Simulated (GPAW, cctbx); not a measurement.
## Bonding in Cs2ZnAsF6 as X-rays see it

Question: by how much does bonding change the X-ray structure factors of Cs2ZnAsF6, and what does a routine refinement make of it?

The cell comes from substitution in a known structure type and wasn't matched to any measured phase. All numbers below are calculated.

## Step 1: Relax the structure

The density hangs on the geometry, so cell and atoms are relaxed first, with the symmetry held. The cutoff is set higher than for the density because stress converges slowly with plane waves.

Settings: GPAW 26.7.0, PBE, 900 eV, 3×3×3 k-points, Fermi–Dirac width 0.05 eV, BFGS to 0.03 eV/Å.

```text
cell
1.0
     0.000000000    4.632500000    4.632500000
     4.632500000    0.000000000    4.632500000
     4.632500000    4.632500000    0.000000000
Cs As Zn F
2 1 1 6
Direct
0.250000000 0.250000000 0.250000000
0.750000000 0.750000000 0.750000000
0.000000000 0.000000000 0.000000000
0.500000000 0.500000000 0.500000000
0.760100000 0.760100000 0.239900000
0.760100000 0.239900000 0.760100000
0.239900000 0.760100000 0.239900000
0.239900000 0.760100000 0.760100000
0.239900000 0.239900000 0.760100000
0.760100000 0.239900000 0.239900000
```

```console
$ OMP_NUM_THREADS=1 mpirun -n 4 gpaw python run.py > gpaw.log
```

```text
BFGS:    0      -39.702259        0.598243
BFGS:    1      -39.727350        0.574653
BFGS:    2      -39.930432        0.217634
BFGS:    3      -39.951375        0.153226
...
BFGS:    8      -39.932610        0.130266
BFGS:    9      -39.934234        0.057139
BFGS:   10      -39.936391        0.009180
cell  6.3462 6.3462 6.3462  60.00 60.00 60.00
volume 180.729 A^3, largest force 0.009 eV/A, largest stress 0.07 GPa
```

After 10 steps the volume has changed by -9.1 % and the energy by -0.234 eV; the largest stress left is 0.07 GPa. It took 3.7 min on 4 cores of Arm Neoverse V2 (shared host), peak memory 1.9 GiB.

Relaxed structure: Fm-3m (no. 225), a = 8.9749 Å, b = 8.9749 Å, c = 8.9749 Å, α = 90.00°, β = 90.00°, γ = 90.00°.

```csv
atom,mult.,x,y,z
Cs1,8,1/4,3/4,3/4
As1,4,0,0,0
Zn1,4,1/2,0,0
F1,24,0,0,0.7638
```

## Step 2: The all-electron density

X-rays see the whole electron density, so the PAW density is rebuilt with its core regions. Subtracting spherical free atoms from the same code cancels the cores and leaves the deformation density Δρ, the part due to bonding.

Settings: PBE, 550 eV, 4×4×4 k-points, Fermi–Dirac width 0.05 eV; primitive cell of 10 atoms.

```console
$ OMP_NUM_THREADS=1 mpirun -n 4 gpaw python run.py > gpaw.log
```

```text
|iter:   1|       0s |  -42.847849 | +0.03 |       |
|iter:   2|       1s |  -41.935376 | -0.77 | -1.13 |
|iter:   3|       2s |  -39.375896 | -0.06 | -1.18 |
...
|iter:  13|      13s |  -39.355945c| -6.41 | -5.97c|
|iter:  14|      14s |  -39.355945c| -6.89 | -6.21c|
|iter:  15|      15s |  -39.355945c| -7.51c| -6.59c|
```

```text
grid (70, 70, 70)  electrons 227.000  moved by bonding 2.000 e
deformation density beyond 0.5 A of the nuclei: max 0.160, min -0.088 e/A^3
atom        x       y       z   Voronoi charge  moment
Cs1    0.2500  0.2500  0.2500      0.120       0.00
Cs2    0.7500  0.7500  0.7500      0.120       0.00
As3    0.0000  0.0000  0.0000      0.497       0.00
Zn4    0.5000  0.5000  0.5000      0.400       0.00
F 5    0.7638  0.7638  0.2362     -0.189       0.00
F 6    0.7638  0.2362  0.7638     -0.189       0.00
F 7    0.2362  0.7638  0.2362     -0.189       0.00
F 8    0.2362  0.7638  0.7638     -0.189       0.00
F 9    0.2362  0.2362  0.7638     -0.189       0.00
F 10   0.7638  0.2362  0.2362     -0.189       0.00
mean inner potential of superposed free atoms 14.763 V
total magnetic moment 0.000 muB
```

Deformation density in a plane through the shortest contact of the As atom at the origin, in 0.01 e/Å³ (clipped at ±99); x from -1.6 to 3.7 Å, y from 2.4 down to -2.4 Å:

```text
 -1   0   4  13   .   .  12   4   0  -1  -1  -1  -1  -1   1   7
 -1   0   4  14   .   .  14   4   0  -1  -1  -1  -1  -1   1   4
 -1  -1   2   7   5   7   7   2  -1  -1  -1  -1  -1  -1   0   1
 -1  -2  -3   0   4   4   0  -3  -2  -1   0   1   0  -2  -1  -2
  3  -2  -6  -7  -5  -5  -7  -6  -2   3   6   5   4   0  -2  -4
 10   2  -5  -5   .   .  -5  -6   2  10   .   .   7   2  -2  -6
  2   6  -3  -1   .   .  -1  -3   5   3   .   .   0   3  -2  -5
 10   3  -5  -5   .   .  -5  -6   2  10   .   .   7   2  -2  -6
  3  -2  -6  -7  -5  -5  -7  -6  -2   3   6   5   3   0  -2  -4
 -1  -2  -3   0   4   4   0  -3  -2  -1   0   1   0  -1  -2  -2
 -1  -1   2   7   7   5   8   2  -1  -1  -1  -1  -1  -1  -1   1
 -1   0   4  14   .   .  14   4   0  -1  -1  -1  -1  -1   1   4
 -1   0   4  12   .   .  13   4   0  -1  -1  -1  -1  -1   1   7
```

Atoms in or within 0.15 Å of the plane: As (0.0, 0.0), F (0.0, -2.1), F (2.1, 0.0), F (0.0, 2.1) Å. Dots mark points within about 0.45 Å of a nucleus; large values next to them are atomic features.

F gains most (-0.19 e) and As loses most (+0.50 e); F is the most electronegative element, but the order of the others doesn't follow electronegativity. Such charges fall far short of formal ones, since overlapping free atoms already put density on their neighbours. Along the shortest contact from the As atom at the map's origin, As–F at 2.12 Å, Δρ is +0.01 e/Å³ at the midpoint and highest, +0.10, 1.48 Å from As (points within 0.5 Å of a nucleus left out): little sits at the middle, as in a polar contact, whose build-up shifts to the more electronegative atom. At the midpoints of other shortest contacts it is -0.01 (Zn–F, 2.37 Å), -0.03 (F–F, 3.00 Å) and -0.01 (Cs–F, 3.18 Å) e/Å³. Point values carry grid noise of about 0.01 e/Å³. The run needed 15 iterations, 22 s.

## Step 3: Structure factors

The Fourier components of Δρ, added to those of the free atoms, give the static X-ray structure factors; the Mott–Bethe relation turns them into the Fourier components V of the potential that fast electrons feel.

```text
static structure factors of the conventional cell: F in electrons, V (Mott-Bethe) in volts
   h  k  l      d  |F| table  |F| free   |F| DFT   change   |V| free  |V| DFT  change %
   1  1  1  5.1817    27.631    27.457    27.421   -0.035     0.548    0.554      1.1
   0  2  0  4.4875   102.642   103.142   103.383    0.241     1.504    1.473     -2.0
   0  2  2  3.1731   531.762   532.215   529.260   -2.956     5.742    5.930      3.3
   1  3  1  2.7060     3.313     3.639     3.324   -0.315     0.108    0.122     13.6
   2  2  2  2.5908   312.231   311.485   316.944    5.459     3.800    3.568     -6.1
   0  4  0  2.2437   682.897   681.712   685.577    3.865     7.086    6.963     -1.7
   1  3  3  2.0590    12.803    12.241    12.854    0.612     0.175    0.159     -9.4
   0  4  2  2.0068    93.444    94.635    93.303   -1.332     0.627    0.661      5.4
   2  4  2  1.8320   451.023   450.844   450.736   -0.108     3.554    3.557      0.1
   3  3  3  1.7272    24.222    23.688    24.353    0.666     0.374    0.362     -3.4
   1  5  1  1.7272    32.636    32.864    33.500    0.636     0.412    0.400     -2.9
   0  4  4  1.5866   578.183   577.086   578.013    0.927     5.145    5.130     -0.3
   1  5  3  1.5170    17.619    17.843    17.938    0.095     0.177    0.175     -0.8
   2  4  4  1.4958    91.883    92.793    92.193   -0.600     0.435    0.444      2.0
```

The largest X-ray change is +5.46 e on 222, 1.8 % of |F|. For electrons V goes as (Z − F)/g², so a change of F counts against Z − F, which is small at low angle and wherever the atoms' terms cancel: |V| of 131 moves by +13.6 % (0.11 to 0.12 V) against -8.7 % in |F|. The tabulated Hartree–Fock atoms differ from the free DFT atoms by up to 1.19 e, so the choice of reference atom matters too.

## Step 4: Refining ordinary atoms against data with bonding

Routine crystallography fits spherical atoms. To see the bias, intensities are simulated from tabulated atoms plus the DFT change ΔF, so that bonding alone can misfit (8362 reflections of the full sphere, merged to the counts below, to 0.45 Å, 1 % proportional noise plus counting noise, assumed isotropic U as listed, Δρ smeared by the mean U) and refined with cctbx over different ranges.

```
                    range  data      R1  GooF  U Cs1 (true 0.0076)  U As1 (true 0.0092)  U Zn1 (true 0.0095)  U F1 (true 0.0137)  largest shift (Å)  Δρ max, min (e/Å³)
                 all data   258  0.0040  1.23               0.0076               0.0092               0.0095              0.0135             0.0002         0.25, -0.30
 low resolution, d > 0.84    52  0.0040  1.77               0.0077               0.0093               0.0094              0.0136             0.0003         0.11, -0.11
     high order, d < 0.75   189  0.0039  1.00               0.0076               0.0092               0.0095              0.0135             0.0005         0.17, -0.20
occupancies free, d > 0.7    83  0.0035  1.41               0.0076               0.0092               0.0096              0.0144             0.0002         0.12, -0.13
```

With all data GooF is 1.23, diluted by the many high-angle data; the misfit shows at low resolution; the top residual peak lies 0.63 Å from Cs and 2.67 Å from F. No U is off by more than 3 s.u. at low resolution. With Cs1 held at 1 and the scale free, the other occupancies refine to As1 0.999(0.002), Zn1 1.003(0.002) and F1 1.018(0.004), on sites that are all full: they absorb part of the misfit, and only ratios to the fixed site mean anything.

## Step 5: Answer

Bonding moves 2.00 e in the primitive cell of Cs2ZnAsF6 and changes the structure factors of the conventional cell in the table above by at most 5.46 e (222, 1.8 %), and among reflections above 2 % of the strongest by up to 2.8 % (333). The shortest bond, As–F, has Δρ = +0.01 e/Å³ at its midpoint, low for a shared bond; with the charge transfer this is a polar contact. With all data GooF is 1.23, diluted by the many high-angle data. Limits: static density, frozen cores, no spin–orbit coupling.

[Outputs are excerpts: Python notices, other lines and further rows are left out; steps that failed or that the build refused (PBEsol, TPSS) are not shown.]

[Logs are printed without paths, hosts, clocks, repeated set-up lines and the standing remarks that a program may print on its own settings, such as how far it seeks lower states.]
